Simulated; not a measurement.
# How fast states decay through Li2InBO4

Aim: relax a made-up compound, Li2InBO4, and see how good a tunnel barrier it would be. It is built by putting In for part of the B in the LiBO2 structure of space group I-42d, with the volume rescaled by atomic radii. The parent structure comes from the Materials Project.

Main program and level: unnamed code; PBE DFT, plane waves, PAW files, in the first sound run; inputs show where later runs differ.

Most raw output is cut from this account.

The structure was built from a prototype and need not be the compound's stable phase.

**1. The starting structure**

The structure is tetragonal, space group I-4 (No. 82). The conventional cell has a = 4.402 Å, b = 4.402 Å, c = 6.877 Å, α = 90.00°, β = 90.00°, γ = 90.00°. Nearest to Li lie 4 O at 2.05 Å. Li has 4 O at 2.05 Å nearest. B has 4 O at 1.56 Å nearest. Nearest to In lie 4 O at 1.56 Å. Nearest to O lie 1 In at 1.56 Å and 1 B at 1.56 Å and 2 Li at 2.05 Å. It derives from LiBO2. In for part of the B in the LiBO2 structure of space group I-42d. Farther neighbours and most contacts between anions are not listed.

**2. Relaxing the new crystal**

The substituted atoms don't fit the parent's cell, so cell and atoms relax together. A small smearing keeps the run stable in case the gap closes on the way.

File input.yaml:

```yaml
crystal:
  lattice:
    - [-2.2010153331, 2.2010153331, 3.4386433197]
    - [2.2010153331, -2.2010153331, 3.4386433197]
    - [2.2010153331, 2.2010153331, -3.4386433197]
  atoms:
    - { symbol: Li, position: [0.25, 0.75, 0.5] }
    - { symbol: Li, position: [0.5, 0.5, 0.0] }
    - { symbol: B, position: [0.75, 0.25, 0.5] }
    - { symbol: In, position: [0.0, 0.0, 0.0] }
    - { symbol: O, position: [0.7155922, 0.625, 0.5905922] }
    - { symbol: O, position: [0.375, 0.9655922, 0.0905922] }
    - { symbol: O, position: [0.875, 0.2844078, 0.9094078] }
    - { symbol: O, position: [0.0344078, 0.125, 0.4094078] }
kpoints:
  mp_grid: { grid: [8, 8, 8] }
scf:
  occupations: { method: gaussian, width: 0.03 }
hamiltonian:
  xc: pbe
output:
  forces: true
  stress: true
relax:
  f_tol: 0.02
  max_steps: 60
  cell: {}
```

The run is started by

```bash
> dft run input.yaml --threads 2 --pin off --max-ram 4096MiB --backend cpu --events-out ev --progress --plain --runs-dir out
```

The job ended after 1.9 min (2 threads of AMD EPYC 7R43, shared host; peak memory 0.53 GiB; 3.7 min of CPU time).

Step by step:

```tsv
step	energy less that of the first step (eV)	largest force component (eV/Å)	pressure (GPa)	volume (Å³)
1	0.0000	22.5094	146.43	66.63
2	-17.5236	5.2419	33.24	74.81
3	-19.2943	2.6395	15.47	78.06
4	-20.1344	0.8141	4.38	79.60
5	-20.2800	0.0477	-0.83	80.02
6	-20.2839	0.0242	0.05	79.54
7	-20.2835	0.0057	0.00	79.63
8*	-20.4595	0.0091	2.58	79.63
9	-20.4827	0.0132	0.55	81.12
10	-20.4897	0.0156	-0.38	81.73
11	-20.4914	0.0042	-0.13	81.50
12	-20.4912	0.0704	0.06	81.41
13	-20.4919	0.0012	-0.02	81.42
14*	-20.5059	0.0024	0.14	81.42
15	-20.5073	0.0010	0.04	81.45
16*	-20.5076	0.0011	0.04	81.45
17	-20.5076	0.0007	0.00	81.47
18*	-20.5076	0.0006	0.00	81.47
```

Relaxation steps marked * repeat the geometry before them on a plane-wave basis chosen anew for their cell, so energy and pressure can jump there. Relaxation step 12 was tried and not accepted.

Forces are held to the 4 operations that the run works with; a distortion that breaks them can't arise in this run.

```tsv
cell as run	before	after	change
a (Å)	4.638	5.139	+10.8 %
b (Å)	4.638	5.139	+10.8 %
c (Å)	4.638	5.139	+10.8 %
α (°)	123.34	128.20	+3.9 %
β (°)	123.34	128.20	+3.9 %
γ (°)	84.30	76.30	-9.5 %
volume (Å³/atom)	8.33	10.18	+22.3 %
```

The atoms that moved most (Å, as changes of fractional coordinates times the final cell):

```tsv
atom	dx	dy	dz	length
O6	-0.226	0.294	0.176	0.410
O5	-0.294	-0.226	-0.176	0.410
O7	0.226	-0.294	0.176	0.410
O8	0.294	0.226	-0.176	0.410
```

This step gave:

| Property | Result |
| --- | --- |
| free energy | -8438.8415 eV |
| Fermi energy | 6.836 eV |
| pressure | 0.001693 GPa |

The largest force component on a free atom ends at 6.4e-4 eV/Å.

**3. The bulk crystal and its band edges**

The energy window and the wavevectors of the next steps follow from the band edges, so these are searched first, off the mesh as well.

File input.yaml:

```yaml
crystal:
  lattice:
    - [-2.2449242825, 2.2449242825, 4.0413736799]
    - [2.2449242825, -2.2449242825, 4.0413736799]
    - [2.2449242825, 2.2449242825, -4.0413736799]
  atoms:
    - { symbol: Li, position: [0.25, 0.75, 0.5] }
    - { symbol: Li, position: [0.5, 0.5, 0.0] }
    - { symbol: B, position: [0.75, 0.25, 0.5] }
    - { symbol: In, position: [0.0, 0.0, 0.0] }
    - { symbol: O, position: [0.6435012914, 0.5377611039, 0.4748296481] }
    - { symbol: O, position: [0.4622388961, 0.9370685442, 0.1057401875] }
    - { symbol: O, position: [0.8313283567, 0.3564987086, 0.8942598125] }
    - { symbol: O, position: [0.0629314558, 0.1686716433, 0.5251703519] }
kpoints:
  mp_grid: { grid: [8, 8, 8] }
  band_path: { path: [VBM, CBM], npoints: 30 }
scf:
  occupations: { method: fixed }
hamiltonian:
  xc: pbe
output:
  eigenvalues: true
  write_potential: true
  write_density: true
  volumetric_format: npy
```

The job ended after 21 s (2 threads; peak memory 0.48 GiB; 42 s of CPU time).

This step gave:

| Item | Value |
| --- | --- |
| free energy | -8438.8416 eV |
| Fermi energy | 5.412 eV |
| gap on the k-mesh | 2.847 eV |
| gap on path | 2.847 eV, by band count; negative where bands overlap |
| direct gap on path | 3.177 eV |
| edge places on path | 0, 0.9895 1/A along the path |

The electronic bands at the labelled points (eV, zero at the Fermi level (highest filled level under fixed occupations); v1 is the highest filled band, c1 the lowest empty one):

```tsv
point	v4	v3	v2	v1	c1	c2	c3
VBM	-1.11	-0.52	-0.16	0.00	4.99	6.40	7.11
halfway	-0.95	-0.54	-0.43	-0.43	4.03	6.58	7.86
CBM	-1.06	-0.44	-0.33	-0.33	2.85	6.09	8.54
```

The searched edges give 2.85 eV, as on the mesh.

**4. Decaying states in the gap**

This step: PBE DFT, plane waves, PAW files; complex bands by layer matching along the plane's normal.

The same crystal is laid in a cell whose first two vectors span the (100) plane (indices of the standard conventional cell, whose axes can be ordered otherwise than in the bulk input). At fixed energy and wavevector in the plane the solver finds all kz, real and complex. A few wavevectors are listed, (0, 0) and (-0.5, 0) in units of the plane's reciprocal vectors; the slowest state needn't be among them.

File input.yaml:

```yaml
crystal:
  lattice:
    - [4.489848565, 0.0, 0.0]
    - [0.0, 8.08274736, 0.0]
    - [2.244924282, 4.04137368, 2.244924282]
  atoms:
    - { symbol: Li, position: [0.5, 0.75, 0.0] }
    - { symbol: Li, position: [0.0, 0.5, 0.0] }
    - { symbol: B, position: [0.5, 0.25, 0.0] }
    - { symbol: In, position: [0.0, 0.0, 0.0] }
    - { symbol: O, position: [0.1057401875, 0.1686716433, 0.3690894606] }
    - { symbol: O, position: [0.5251703519, 0.3564987086, 0.5805698356] }
    - { symbol: O, position: [0.4748296481, 0.9370685442, 0.4194301644] }
    - { symbol: O, position: [0.8942598125, 0.5377611039, 0.6309105394] }
kpoints:
  mp_grid: { grid: [10, 10, 10] }
scf:
  occupations: { method: fixed }
hamiltonian:
  xc: pbe
output:
  eigenvalues: true
  transmission:
    leads: [[0, 0]]
    kpoints: [[0.0, 0.0], [-0.5, 0.0]]
    e_range: [-1.0, 3.85]
    de: 0.1
```

Wall time 69 s (2 threads); peak memory 1.1 GiB.

Numbers from this step:

```yaml
free_energy: -8438.8417 eV
level_to_which_the_leads_are_filled: 1.423 eV from the Fermi level
decay_constant_at_the_filling_level_zone_centre: 0.3212 Å⁻¹
decay_constant_at_the_filling_level_slowest_listed_point: 0.3212 Å⁻¹
```

K parallel (0, 0); values up to 1.5 1/Å, a degenerate pair printed once or twice; energies at which all values exceed this have no row. Table of Im kz of the slowest decaying states by energy, zero at the highest filled level on the SCF mesh:

```tsv
energy (eV)	decay 1 (Å⁻¹)	decay 2 (Å⁻¹)	decay 3 (Å⁻¹)	decay 4 (Å⁻¹)
-1.0000	0.0720	0.140	0.172	0.185
-0.8000	0.0897	0.138	0.166	0.233
-0.5000	0.0909	0.108	0.164	0.433
-0.3000	0.0715	0.220	0.359	0.457
0.0000	0.151	0.213	0.450	0.488
0.2000	0.255	0.287	0.506	0.548
0.5000	0.293	0.395	0.560	0.622
0.7000	0.309	0.446	0.586	0.664
1.0000	0.322	0.504	0.615	0.697
1.2000	0.324	0.537	0.631	0.710
1.5000	0.318	0.577	0.648	0.726
1.7000	0.308	0.601	0.658	0.735
2.0000	0.284	0.632	0.668	0.745
2.2000	0.258	0.650	0.673	0.750
2.5000	0.201	0.674	0.678	0.752
2.7000	0.136	0.680	0.689	0.752
3.0000	0.680	0.708	0.747	0.748
3.2000	0.679	0.718	0.740	0.743
3.5000	0.676	0.720	0.732	0.735
3.7000	0.672	0.699	0.703	0.763
```

K parallel (-0.5, 0); values up to 1.5 1/Å, a degenerate pair printed once or twice; energies at which all values exceed this have no row. Im kz of the slowest decaying states against energy, zero at the highest filled level on the SCF mesh:

```tsv
energy (eV)	decay 1 (Å⁻¹)	decay 2 (Å⁻¹)	decay 3 (Å⁻¹)	decay 4 (Å⁻¹)
-1.00	0.264	0.318	0.444	0.480
-0.80	0.128	0.199	0.384	0.420
-0.50	0.125	0.129	0.388	0.625
-0.30	0.286	0.310	0.554	0.735
0.00	0.0254	0.0282	0.228	0.264
0.20	0.340	0.353	0.365	0.449
0.40	0.387	0.440	0.448	0.455
0.70	0.446	0.512	0.539	0.558
0.90	0.476	0.551	0.582	0.583
1.20	0.511	0.597	0.600	0.634
1.40	0.529	0.601	0.626	0.663
1.60	0.544	0.601	0.647	0.688
1.90	0.562	0.595	0.669	0.721
2.10	0.572	0.588	0.678	0.740
2.40	0.574	0.582	0.686	0.767
2.60	0.561	0.587	0.687	0.783
2.80	0.546	0.590	0.687	0.798
3.10	0.518	0.592	0.685	0.819
3.30	0.495	0.592	0.683	0.832
3.60	0.451	0.592	0.681	0.850
3.80	0.413	0.591	0.681	0.861
```

At the listed wavevectors the last open channel is at -0.10 eV and the next at +2.90 eV on the grid. At +1.40 eV, the grid energy nearest the filling level (the middle of the gap on the SCF mesh), the slowest state at the listed wavevectors decays with κ = 0.321 Å⁻¹, its amplitude falling by e over 3.1 Å. Through 1 nm of this crystal that state's transmission falls by exp(−2 × 0.321 Å⁻¹ × 10 Å) = 0.0016.

**5. Decay over the two-dimensional zone**

The listed points could miss the slowest state, so one energy near mid-gap is solved on a mesh of 14×12.

Changes to input.yaml since step 4:

```diff
@@ -22,6 +22,2 @@
   eigenvalues: true
-  transmission:
-    leads: [[0, 0]]
-    kpoints: [[0.0, 0.0], [-0.5, 0.0]]
-    e_range: [-1.0, 3.85]
-    de: 0.1
+  transmission: { leads: [[0, 0]], kmesh: [14, 12], e_range: [1.42, 1.43], de: 0.05 }
```

Run time: 2.5 min. Hardware: 2 threads; peak memory 0.96 GiB.

This step gave:

- least decay constant on the mesh: 0.3207 Å⁻¹

Slowest decay constant (1/Å; 0 where a channel is open) over k1 and k2. At 1.4200 eV from the Fermi level.

Ten even steps from '0' (0.321) to '9' (0.696):
```
88888755578888
88887543457888
77775322235777
66754210124576
56653100013566
55653100013565
56653100013566
66754210124576
77775322235777
88887543457888
88888755578888
99999877789999
```
Columns: k1 (b1) from -0.5 to 0.429; rows upwards: k2 (b2) from -0.5 to 0.417.

The least value on the mesh is 0.321 Å⁻¹ at +1.42 eV. At that energy the listed points give about 0.321 Å⁻¹ by interpolation, so the mesh holds no clearly slower state.

**6. Band edges at another level**

This step: PBEsol DFT, plane waves, PAW files.

The edges again with PBEsol, at the same atoms.

File input.yaml:

```yaml
crystal:
  lattice:
    - [-2.2449242825, 2.2449242825, 4.0413736799]
    - [2.2449242825, -2.2449242825, 4.0413736799]
    - [2.2449242825, 2.2449242825, -4.0413736799]
  atoms:
    - { symbol: Li, position: [0.25, 0.75, 0.5] }
    - { symbol: Li, position: [0.5, 0.5, 0.0] }
    - { symbol: B, position: [0.75, 0.25, 0.5] }
    - { symbol: In, position: [0.0, 0.0, 0.0] }
    - { symbol: O, position: [0.6435012914, 0.5377611039, 0.4748296481] }
    - { symbol: O, position: [0.4622388961, 0.9370685442, 0.1057401875] }
    - { symbol: O, position: [0.8313283567, 0.3564987086, 0.8942598125] }
    - { symbol: O, position: [0.0629314558, 0.1686716433, 0.5251703519] }
kpoints:
  mp_grid: { grid: [8, 8, 8] }
  band_path: { path: [VBM, CBM], npoints: 30 }
scf:
  occupations: { method: fixed }
hamiltonian:
  xc: pbesol
output:
  eigenvalues: true
```

It took 19 s on 2 threads; peak memory 0.48 GiB; 37 s of CPU time.

This step gave:

* free energy: -8333.5490 eV
* Fermi energy: 5.289 eV
* gap on the k-mesh: 2.749 eV
* gap on path: 2.749 eV, by band count; negative where bands overlap
* direct gap on path: 3.086 eV

Electronic bands along the path, in eV, zero at the Fermi level (highest filled level under fixed occupations); v1 is the highest filled band, c1 the lowest empty one:

```tsv
point	v4	v3	v2	v1	c1	c2	c3
VBM	-1.13	-0.52	-0.17	0.00	4.92	6.26	6.98
halfway	-0.97	-0.55	-0.44	-0.44	3.95	6.43	7.74
CBM	-1.08	-0.45	-0.34	-0.34	2.75	5.92	8.39
```

The searched edges give 2.75 eV, as on the mesh.

**7. Complex bands at another level**

This step: PBEsol DFT, plane waves, PAW files; complex bands by layer matching along the plane's normal.

The complex bands at that level, over its own gap, at (0, 0) and (-0.5, 0).

File input.yaml:

```yaml
crystal:
  lattice:
    - [4.489848565, 0.0, 0.0]
    - [0.0, 8.08274736, 0.0]
    - [2.244924282, 4.04137368, 2.244924282]
  atoms:
    - { symbol: Li, position: [0.5, 0.75, 0.0] }
    - { symbol: Li, position: [0.0, 0.5, 0.0] }
    - { symbol: B, position: [0.5, 0.25, 0.0] }
    - { symbol: In, position: [0.0, 0.0, 0.0] }
    - { symbol: O, position: [0.1057401875, 0.1686716433, 0.3690894606] }
    - { symbol: O, position: [0.5251703519, 0.3564987086, 0.5805698356] }
    - { symbol: O, position: [0.4748296481, 0.9370685442, 0.4194301644] }
    - { symbol: O, position: [0.8942598125, 0.5377611039, 0.6309105394] }
kpoints:
  mp_grid: { grid: [10, 10, 10] }
scf:
  occupations: { method: fixed }
hamiltonian:
  xc: pbesol
output:
  eigenvalues: true
  transmission:
    leads: [[0, 0]]
    kpoints: [[0.0, 0.0], [-0.5, 0.0]]
    e_range: [-1.0, 3.75]
    de: 0.09
```

Wall time 70 s (2 threads); peak memory 1.1 GiB; 2.3 min of CPU time.

This step gave:

| Quantity | Value |
| --- | --- |
| free energy | -8333.5491 eV |
| level to which the leads are filled | 1.375 eV from the Fermi level |
| decay constant at the filling level, zone centre | 0.3134 Å⁻¹ |
| decay constant at the filling level, slowest listed point | 0.3134 Å⁻¹ |

K parallel (0, 0); values up to 1.5 1/Å, a degenerate pair printed once or twice; energies at which all values exceed this have no row. The Im kz of the slowest decaying states by energy, zero at the highest filled level on the SCF mesh:

```tsv
energy (eV)	decay 1 (Å⁻¹)	decay 2 (Å⁻¹)	decay 3 (Å⁻¹)	decay 4 (Å⁻¹)
-1.0000	0.0950	0.152	0.156	0.170
-0.7300	0.136	0.240	0.253	0.277
-0.4600	0.225	0.303	0.454	0.502
-0.2800	0.0955	0.268	0.372	0.473
-0.0100	0.139	0.209	0.444	0.483
0.2600	0.261	0.311	0.513	0.561
0.5300	0.291	0.400	0.558	0.624
0.7100	0.304	0.444	0.580	0.661
0.9800	0.314	0.497	0.606	0.689
1.2500	0.315	0.540	0.626	0.706
1.5200	0.307	0.575	0.641	0.719
1.7900	0.290	0.606	0.652	0.730
1.9700	0.272	0.624	0.658	0.735
2.2400	0.233	0.648	0.664	0.740
2.5100	0.168	0.668	0.670	0.741
2.7800	0.669	0.689	0.738	0.739
2.9600	0.669	0.700	0.734	0.734
3.2300	0.667	0.714	0.723	0.727
3.5000	0.663	0.702	0.717	0.727
```

K parallel (-0.5, 0); values up to 1.5 1/Å, a degenerate pair printed once or twice; energies at which all values exceed this have no row. Im kz of the slowest decaying states against energy, zero at the highest filled level on the SCF mesh:

```tsv
energy (eV)	decay 1 (Å⁻¹)	decay 2 (Å⁻¹)	decay 3 (Å⁻¹)	decay 4 (Å⁻¹)
-1.00	0.255	0.325	0.440	0.494
-0.73	0.180	0.391	0.462	0.499
-0.55	0.241	0.395	0.599	0.654
-0.28	0.286	0.296	0.564	0.735
-0.10	0.156	0.180	0.200	0.631
-0.01	0.225	0.261	0.292	0.655
0.17	0.323	0.326	0.355	0.431
0.44	0.395	0.450	0.459	0.469
0.62	0.430	0.493	0.514	0.532
0.89	0.472	0.547	0.574	0.576
1.07	0.494	0.577	0.584	0.609
1.34	0.521	0.591	0.615	0.651
1.61	0.541	0.591	0.644	0.685
1.79	0.552	0.588	0.658	0.705
2.06	0.565	0.580	0.671	0.732
2.24	0.571	0.572	0.676	0.749
2.51	0.556	0.579	0.680	0.771
2.78	0.535	0.583	0.680	0.792
2.96	0.518	0.584	0.679	0.805
3.23	0.488	0.585	0.676	0.823
3.41	0.463	0.584	0.674	0.835
3.68	0.416	0.583	0.673	0.852
```

At the listed wavevectors the last open channel is at -0.01 eV and the next at +2.78 eV on the grid. At +1.34 eV, the grid energy nearest the filling level (the middle of the gap on the SCF mesh), the slowest state at the listed wavevectors decays with κ = 0.313 Å⁻¹, its amplitude falling by e over 3.2 Å; the first such run, plane (100), gave 0.321 Å⁻¹.

(Part 1 of 2 ends here.)

[Logs are printed without paths, hosts, clocks, repeated set-up lines and the standing remarks that a program may print on its own settings, such as how far it seeks lower states.]

[Hosts, paths, dates, database ids (printed as entryN), source tags and the programs' standing remarks are cut or masked in the printed files.]
